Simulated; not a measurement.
# How many bands does the GW gap of BP (honeycomb bilayer) need?

Aim: see how the G0W0 gap of BP (honeycomb bilayer) on PBEsol moves with empty bands and screening cutoff, and what each rung costs.

Calculated with an electronic-structure code; G0W0 on PBEsol, plane waves, PAW; PAW set soft_1.

**1. The starting structure**

The cell holds 4 atoms: 2 B and 2 P. Its edges and angles: a = 3.191 Å, b = 3.191 Å, c = 30.600 Å, α = 90.0°, β = 90.0°, γ = 120.0°. Regions: layer 1 (BP-hc), 2 atoms (1 B and 1 P); layer 2 (BP-hc), 2 atoms (1 B and 1 P). Vacuum lies along c.

The structure was relaxed with PBEsol-D3(BJ). The runs that relaxed it are not among those shown. The Coulomb interaction is cut off across the vacuum.

**2. 160 empty bands, screening to 41 eV**

G0W0 replaces the xc potential by the self-energy, built once from these orbitals. Only a window of levels is corrected, while the sums run over the empty bands that the input names. This step takes PAW set soft_1 files.

The input, input.yaml:

```yaml
crystal:
  lattice:
    - [3.1908622523, 0.0, 0.0]
    - [-1.5954311262, 2.7633677705, 0.0]
    - [0.0, 0.0, 30.6]
  atoms:
    - { symbol: B, position: [0.3333333333, 0.6666666667, 0.4395685504] }
    - { symbol: P, position: [0.6666666667, 0.3333333333, 0.4399231352] }
    - { symbol: B, position: [0.0, 0.0, 0.5604314496] }
    - { symbol: P, position: [0.6666666667, 0.3333333333, 0.5600768648] }
  periodic: [true, true, false]
kpoints:
  mp_grid: { grid: [6, 6, 1] }
hamiltonian:
  xc: pbesol
  pseudopotentials: { kind: paw, paw: { folder: soft_1 }, xc_functional: pbe }
scf:
  occupations: { method: fixed }
gw:
  n_empty_bands: 160
  ecut_chi: 41
  qp_bands: [v2, c2]
  qp_kpoints: band_edges
  screening: { model: contour_deformation }
```

On the command line:

```bash
$ dft run input.yaml --threads 4 --pin off --max-ram 17510MiB --backend cpu --events-out ev --progress --plain --runs-dir out
```

Numbers of over 12 decimals in the logs are rounded to 6 here.

Output:

```text
Engine: dft, x86_64-unknown-linux-gnu
Pseudopotentials: kind: paw
Pseudopotential: B, paw, valence charge 3, recommended cutoff 420 eV (normal), soft_1/B.paw
Pseudopotential: P, paw, valence charge 5, recommended cutoff 420 eV (normal), soft_1/P.paw
Functional definition: PBEsol
  exchange = pbesol_x
  correlation = pbesol_c
Crystal: 4 atoms, lattice volume = 269.816 Å³
Basis set: ecut = 420 eV, 5299 PW (Γ)
Bands: 12, of which v1, the nominal top of the filled ones, is band 8 counted from 1 (7 counted from 0)
Symmetry: 12 space group operations
Space group: P-3m1 (ITA 164), of the structure as read, at distance tolerance 6.5e-5 Å
k-points: 7 of 36
Non-local potential: B, projectors of the file, l = 0: 2, l = 1: 2, l = 2: 1
Non-local potential: P, projectors of the file, l = 0: 2, l = 1: 2, l = 2: 1
PAW form: soft (Blöchl's): semilocal exchange-correlation on the pseudo side does not see the compensation charge
PAW frozen core: B, regenerated for the run's functional, and the local potential with it (the file was generated under x = pbe(κ = 0.804, μ = 0.219515), c = pbe(β = 0.066725))
PAW frozen core: P, regenerated for the run's functional, and the local potential with it (the file was generated under x = pbe(κ = 0.804, μ = 0.219515), c = pbe(β = 0.066725))
PAW one-centre angular grid: B, 110 points (default); XC on 64 Gauss nodes
PAW one-centre angular grid: P, 110 points (default); XC on 64 Gauss nodes
Initial density: superposition of atomic densities (neutral atoms: chi_scale 0, normalization atom)
Initial wavefunctions: pseudopotential atomic-orbital guess
Functional: x = pbesol(κ = 0.804, μ = 0.123457), c = pbesol(β = 0.046)
SCF iter   1: F=—  HF=-1786.898436 eV  |F-HF|=—  |Δ(HF+E_count)|=         —  Δρ=3.92e-2  dr2=4.89e0  ethr=3.10e-3  ⟨swp⟩=7.4  Hψ=691  notcnv=0  defer=11
preconditioner: auto → none  [insulator: Δε(μ)=0.000 eV  Ē_g=10.163 eV  n_scr=16 (ndim 8)  ℏωp=9.0 eV  f_vac=0.712  ε∞_Penn≈1.8]
SCF iter   2: F=—  HF=-1785.398209 eV  |F-HF|=—  |Δ(HF+E_count)|=    1.50e0  Δρ=1.55e-2  dr2=5.91e-1  ethr=3.10e-3  ⟨swp⟩=5.0  Hψ=310  notcnv=0  defer=10
SCF iter   3: F=—  HF=-1785.234993 eV  |F-HF|=—  |Δ(HF+E_count)|=   1.63e-1  Δρ=5.99e-3  dr2=6.02e-2  ethr=3.10e-3  ⟨swp⟩=2.6  Hψ=209  notcnv=0  defer=11
SCF iter   4: F=—  HF=-1785.224664 eV  |F-HF|=—  |Δ(HF+E_count)|=   1.03e-2  Δρ=2.67e-3  dr2=1.97e-2  ethr=3.76e-4  ⟨swp⟩=3.9  Hψ=194  notcnv=0  defer=12
SCF iter   5: F=—  HF=-1785.220613 eV  |F-HF|=—  |Δ(HF+E_count)|=   4.05e-3  Δρ=7.88e-4  dr2=3.09e-3  ethr=1.23e-4  ⟨swp⟩=3.6  Hψ=199  notcnv=0  defer=13
SCF iter   6: F=—  HF=-1785.219919 eV  |F-HF|=—  |Δ(HF+E_count)|=   6.94e-4  Δρ=1.51e-4  dr2=8.30e-5  ethr=1.93e-5  ⟨swp⟩=3.7  Hψ=183  notcnv=0  defer=13
SCF iter   7: F=—  HF=-1785.219919 eV  |F-HF|=—  |Δ(HF+E_count)|=   7.14e-7  Δρ=2.67e-5  dr2=2.48e-6  ethr=5.19e-7  ⟨swp⟩=3.7  Hψ=202  notcnv=0  defer=13
SCF iter   8: F=—  HF=-1785.219919 eV  |F-HF|=—  |Δ(HF+E_count)|=   2.92e-7  Δρ=9.53e-6  dr2=4.69e-7  ethr=1.55e-8  ⟨swp⟩=2.9  Hψ=163  notcnv=0  defer=13
SCF iter   9: F=-1785.219919 eV  HF=-1785.219919 eV  |F-HF|=5.53e-9  |Δ(HF+E_count)|=   8.62e-8  Δρ=1.67e-6  dr2=8.96e-9  ethr=6.25e-10  ⟨swp⟩=13.1  Hψ=682  notcnv=0
SCF 1 converged in 9 iterations: F = -1785.219919 eV  dr2 = 8.96e-9
  greatest PAW one-centre occupation: 0.766 electrons in one spin orbital (limit 2), on the P atom at site 3 (counted from 0), in its partial waves of l = 0
NSCF: frozen V_eff on 7 k-points
G₀W₀ screening: q 1/7
[... further progress lines ...]
SCF converged after 9 iterations
Free energy (F): -1785.219919 eV
Harris-Foulkes:  -1785.219919 eV  (|F-HF|=5.53e-9)
Internal energy: -1785.219919 eV  (E = F + TS)
E sigma→0 (E₀):  -1785.219919 eV
Fermi energy:    -4.627129 eV
--- Per-component energies (eV) ---
  E_band       = -180.005320
  E_kinetic    = 236.399573
  E_local      = -14581.527504  (includes V_loc(G=0)·N_el)
  E_nonlocal   = 81.894423
  E_hartree    = 7150.764989
  E_xc         = -208.527215
  E_vxc        = -197.594086  (∫ρ·V_xc dr)
  E_paw        = -1236.729289  (= ΣΔE_a)
  E_vpaw       = -20.710692  (= ΣTr[D̂ρ^β])
  E_aug_tail   = 0.000012  (compensation charges beyond the density's cutoff)
  E_ewald      = 6772.383478
  E_core_change = 0.121614  (= ΣΔE_core)
  E_smearing   = -0.000000  (= −TS)
  E_closure    = -0.000000  (closes the sum)
  Σ components = -1785.219919   (vs F -1785.219919, Δ=0.00e0)
--- Band table (eV; the first three rows and the last of 7) ---
  k-point 0: bands = [... 4 lower, -6.8239, -6.8239, -6.7973, -6.7973, -1.4422 (-1.4423°), -0.5612, -0.5221, -0.5221]
  k-point 1: bands = [... 4 lower, -8.5831, -8.3699, -7.5349, -7.4775, -1.3307 (-1.3307°), -1.1028 (-1.1028°), -0.7977, -0.0225]
  k-point 2: bands = [... 4 lower, -8.5069, -8.4347, -8.2252, -7.0856, -2.2176, -2.0605, -1.8299, -1.2484]
  k-point 6: bands = [... 4 lower, -11.5793, -11.5793, -5.7657, -4.6271, -4.3949, -4.3949, 1.1070, 1.1070]
  ° read free of the cell's end (the report's vacuum.weakly_bound_levels)
--- G₀W₀: contour deformation, 8 samples at zero and on the imaginary axis and 2 off it, 36 q-points, 160 empty bands' worth ---
  eigenvalues of the whole cell's RPA ε∞ on this k-mesh (on a slab, of 1 + 4πα/V) = 1.1704, 167.5557, 167.5557; static W/v taken at q = 0 is 0.138986
  gw.qp_kpoints: band_edges: 5 of 7 stored k-points solved, in 2 passes; an edge of the gap read off the rows below is read off those points alone
    valence top: of the k-points left out ik 2 came nearest to being solved in a further pass, in band 8 (counted from 1, as in the quasiparticle table): it holds the edge there only if its correction is more favourable than any solved in that band by at least 2.458 eV; those differ by 0.075 eV
    conduction bottom: of the k-points left out ik 2 came nearest to being solved in a further pass, in band 10 (counted from 1, as in the quasiparticle table): it holds the edge there only if its correction is more favourable than any solved in that band by at least 1.807 eV; those differ by 0.753 eV
  `?` marks the rows in doubt; gw_qp.tsv's column doubts and the gw_qp event give each row's grounds
    ik  band        ε_KS         Σx   Σc(E_QP)       V_xc       Z   E_QP_lin       E_QP  E_QP is
     0     7     -6.7973   -17.8026     2.8265   -15.1691  0.5890    -6.6114    -6.6043  root ?
     0     8     -6.7973   -17.8026     2.8265   -15.1691  0.5890    -6.6114    -6.6043  root ?
     0     9     -1.4422    -2.7056    -3.1880    -5.8246  0.6421    -1.5099    -1.5112  root
     0    10     -0.5612    -1.0487    -2.1210    -2.9407  0.6722    -0.7729    -0.7901  root
     1     7     -7.5349   -17.7713     3.0339   -14.8942  0.5729    -7.3833    -7.3780  root ?
     1     8     -7.4775   -17.8095     3.0143   -14.9560  0.5809    -7.3215    -7.3166  root ?
     1     9     -1.3307    -6.8204    -4.5198   -11.8087  0.6020    -0.7985    -0.8623  root
     1    10     -1.1028    -7.6756    -4.8251   -13.0244  0.5776    -0.4931    -0.5792  root ?
     3     7     -6.7396   -13.7895     1.9896   -11.9090  0.7688    -6.6055    -6.6306  root
     3     8     -5.9496   -13.2055     1.3403   -12.0071  0.5971    -5.8110    -5.8077  root ?
     3     9     -3.9982    -7.7399    -3.2376   -11.2120  0.6096    -3.7279    -3.7637  root ?
     3    10     -3.4637    -7.2034    -3.7072   -11.2499  0.5592    -3.1486    -3.1243  root ?
     5     7     -6.9968   -13.4772     1.8873   -11.5777  0.6551    -7.0102    -7.0089  root
     5     8     -5.9724   -13.4336     1.3861   -12.1878  0.5955    -5.8354    -5.8320  root ?
     5     9     -3.4977    -7.5064    -3.5593   -11.3742  0.5979    -3.1668    -3.1892  root ?
     5    10     -2.8809    -7.7222    -3.7969   -11.9573  0.5504    -2.5586    -2.4427  root ?
     6     7     -5.7657   -13.5810     1.2166   -12.4173  0.5269    -5.7121    -5.7128  root ?
     6     8     -4.6271   -13.7432     0.7126   -13.2459  0.6088    -4.4186    -4.4118  root
     6     9     -4.3949    -7.5789    -3.1722   -11.0494  0.5937    -4.0710    -4.0966  root ?
     6    10     -4.3949    -7.5789    -3.1722   -11.0494  0.5937    -4.0710    -4.0966  root ?
```

It took 6.9 s on 4 threads of Intel Xeon 6975P-C (Granite Rapids), shared host; peak memory 0.9 GiB; 25 s of CPU time.

This step gave:

* bands summed: 168
* plane waves in the screening matrix: 169
* q-points in the mesh: 36
* G0W0 gap on the mesh: 0.3152 eV
* k of the valence top: 0.3333, 0.3333, 0
* k of the conduction bottom: 0.3333, 0.3333, 0
* starting gap on the mesh: 0.2322 eV
* Z at the valence top: 0.6088
* Z at the conduction bottom: 0.5937
* least direct G0W0 gap on the computed points: 0.3152 eV

The gap on the mesh goes from 0.23 eV to 0.32 eV, a correction of +0.08 eV. The program marks an edge row as in doubt. Between the two edge states, bare exchange in place of the xc potential would open the gap by 3.97 eV, and correlation takes back 3.88 eV.

**3. 397 empty bands, screening to 75 eV**

Another rung: the empty bands reach about as high as the screening cutoff, so the two stay in balance.

input.yaml, as its differences from that of step 2:

```diff
@@ -18,5 +18,6 @@
   occupations: { method: fixed }
+  convergence: { dr2_threshold: 1.0e-10 }
 gw:
-  n_empty_bands: 160
-  ecut_chi: 41
+  n_empty_bands: 397
+  ecut_chi: 75.0
   qp_bands: [v2, c2]
```

Output:

```text
[...]
Crystal: 4 atoms, lattice volume = 269.816 Å³
Basis set: ecut = 420 eV, 5299 PW (Γ)
Bands: 12, of which v1, the nominal top of the filled ones, is band 8 counted from 1 (7 counted from 0)
[... 1 set-up line as in the run before ...]
[...]
k-points: 7 of 36
[...]
SCF iter   1: F=—  HF=-1786.898436 eV  |F-HF|=—  |Δ(HF+E_count)|=         —  Δρ=3.92e-2  dr2=4.89e0  ethr=3.10e-3  ⟨swp⟩=7.4  Hψ=691  notcnv=0  defer=11
[...]
SCF iter  11: F=-1785.219919 eV  HF=-1785.219919 eV  |F-HF|=4.55e-13  |Δ(HF+E_count)|=  1.03e-10  Δρ=3.46e-8  dr2=4.09e-12  ethr=1.00e-12  ⟨swp⟩=14.0  Hψ=691  notcnv=0
SCF 1 converged in 11 iterations: F = -1785.219919 eV  dr2 = 4.09e-12
[...]
NSCF: frozen V_eff on 7 k-points
G₀W₀ screening: q 1/7
[... further progress lines ...]
SCF converged after 11 iterations
Free energy (F): -1785.219919 eV
[...]
Internal energy: -1785.219919 eV  (E = F + TS)
E sigma→0 (E₀):  -1785.219919 eV
Fermi energy:    -4.627123 eV
[...]
--- Band table (eV; the first three rows and the last of 7) ---
  k-point 0: bands = [... 4 lower, -6.8240, -6.8240, -6.7974, -6.7974, -1.4422 (-1.4422°), -0.5612, -0.5222, -0.5222]
  k-point 1: bands = [... 4 lower, -8.5832, -8.3699, -7.5349, -7.4775, -1.3307 (-1.3307°), -1.1029 (-1.1029°), -0.7977, -0.0225]
  k-point 2: bands = [... 4 lower, -8.5069, -8.4347, -8.2252, -7.0856, -2.2177, -2.0605, -1.8300, -1.2484]
  k-point 6: bands = [... 4 lower, -11.5793, -11.5793, -5.7657, -4.6271, -4.3949, -4.3949, 1.1070, 1.1070]
  ° read free of the cell's end (the report's vacuum.weakly_bound_levels)
[...]
0     7     -6.7974   -17.8026     2.5177   -15.1691  0.5850    -6.9162    -6.9132  root ?
     0     8     -6.7974   -17.8026     2.5177   -15.1691  0.5850    -6.9162    -6.9132  root ?
     0     9     -1.4422    -2.7056    -3.2484    -5.8246  0.6411    -1.5674    -1.5716  root
     0    10     -0.5612    -1.0487    -2.1627    -2.9406  0.6640    -0.7953    -0.8319  root
     1     7     -7.5349   -17.7713     2.7498   -14.8942  0.5689    -7.6666    -7.6622  root ?
     1     8     -7.4775   -17.8095     2.7236   -14.9560  0.5770    -7.6113    -7.6074  root ?
     1     9     -1.3307    -6.8204    -4.6978   -11.8088  0.5973    -1.0161    -1.0401  root ?
     1    10     -1.1029    -7.6756    -5.0071   -13.0244  0.5691    -0.7322    -0.7612  root ?
     3     7     -6.7396   -13.7895     1.7625   -11.9090  0.6919    -6.8387    -6.8576  root ?
     3     8     -5.9496   -13.2055     1.1266   -12.0071  0.5919    -6.0220    -6.0213  root ?
     3     9     -3.9982    -7.7400    -3.4065   -11.2121  0.6051    -3.9319    -3.9326  root
     3    10     -3.4637    -7.2035    -3.9476   -11.2500  0.5619    -3.3628    -3.3648  root ?
     6     7     -5.7657   -13.5810     1.0399   -12.4173  0.5541    -5.8925    -5.8895  root ?
     6     8     -4.6271   -13.7432     0.4654   -13.2460  0.6024    -4.6590    -4.6589  root
     6     9     -4.3949    -7.5789    -3.3739   -11.0494  0.5891    -4.2964    -4.2984  root ?
     6    10     -4.3949    -7.5789    -3.3739   -11.0494  0.5891    -4.2964    -4.2984  root ?
```

It took 25 s on 4 threads; peak memory 2.1 GiB; 97 s of CPU time.

Numbers from this step:

* bands summed: 405
* plane waves in the screening matrix: 379
* q-points in the mesh: 36
* G0W0 gap on the mesh: 0.3606 eV
* k of the valence top: 0.3333, 0.3333, 0
* k of the conduction bottom: 0.3333, 0.3333, 0
* starting gap on the mesh: 0.2322 eV
* Z at the valence top: 0.6024
* Z at the conduction bottom: 0.5891
* least direct G0W0 gap on the computed points: 0.3606 eV

Against the run with 6×6×1 mesh, 160 empty bands, screening to 41 eV, PAW set soft_1 files, the gap moves by +0.05 eV.

**4. Side by side**

Times are wall times on 4 threads of Intel Xeon 6975P-C (Granite Rapids), shared host, good to a factor of about two.

| mesh | files | frequency | bands summed | cutoff (eV) | start (eV) | G0W0 (eV) | time | host memory (GiB) |
| --- | --- | --- | --- | --- | --- | --- | --- | --- |
| 6×6×1 | PAW set soft_1 | contour deformation | 168 | 41 | 0.232 | 0.315 | 6.9 s | 0.90 |
| 6×6×1 | PAW set soft_1 | contour deformation | 405 | 75 | 0.232 | 0.361 | 25 s | 2.1 |

How the two edges are built up, in eV (the quasiparticle level is the starting level plus Σx plus Σc less Vxc):

| run | edge | start | Σx | Σc | Vxc | Z | QP |
| --- | --- | --- | --- | --- | --- | --- | --- |
| 168 bands | valence top | -4.63 | -13.74 | 0.71 | -13.25 | 0.61 | -4.41 |
| 168 bands | conduction bottom | -4.39 | -7.58 | -3.17 | -11.05 | 0.59 | -4.10 |
| 405 bands | valence top | -4.63 | -13.74 | 0.47 | -13.25 | 0.60 | -4.66 |
| 405 bands | conduction bottom | -4.39 | -7.58 | -3.37 | -11.05 | 0.59 | -4.30 |

**5. Summary of results**

```
168 bands, 41 eV : 0.315 eV
405 bands, 75 eV : 0.361 eV
mesh and start   : 6×6×1, PBEsol
```

In words: From 168 to 405 bands the gap moves by +0.05 eV while the time grows 3.7-fold. Σc changes by −0.25 eV at the valence top and −0.20 eV at the conduction bottom, so the levels themselves move more than the gap between them. The mesh in the plane is coarse for a sheet; gap and any exciton binding can still move on denser ones. The program marks a band-edge row as in doubt, so the gap is less sure than its digits.

[Paths, hosts, dates, memory and timing lines, banners, echoed tables and standing remarks are left out of the program output.]

[Logs are printed without paths, hosts, clocks, repeated set-up lines and the standing remarks that a program may print on its own settings, such as how far it seeks lower states.]

[Runs of the session that timed out or met a known fault of the program may be left out.]

[Cells called generated may have been cut or substituted from an entry of the Crystallography Open Database or the Materials Project.]

[Hosts, paths, dates, database ids (printed as entryN), source tags and the programs' standing remarks are cut or masked in the printed files.]
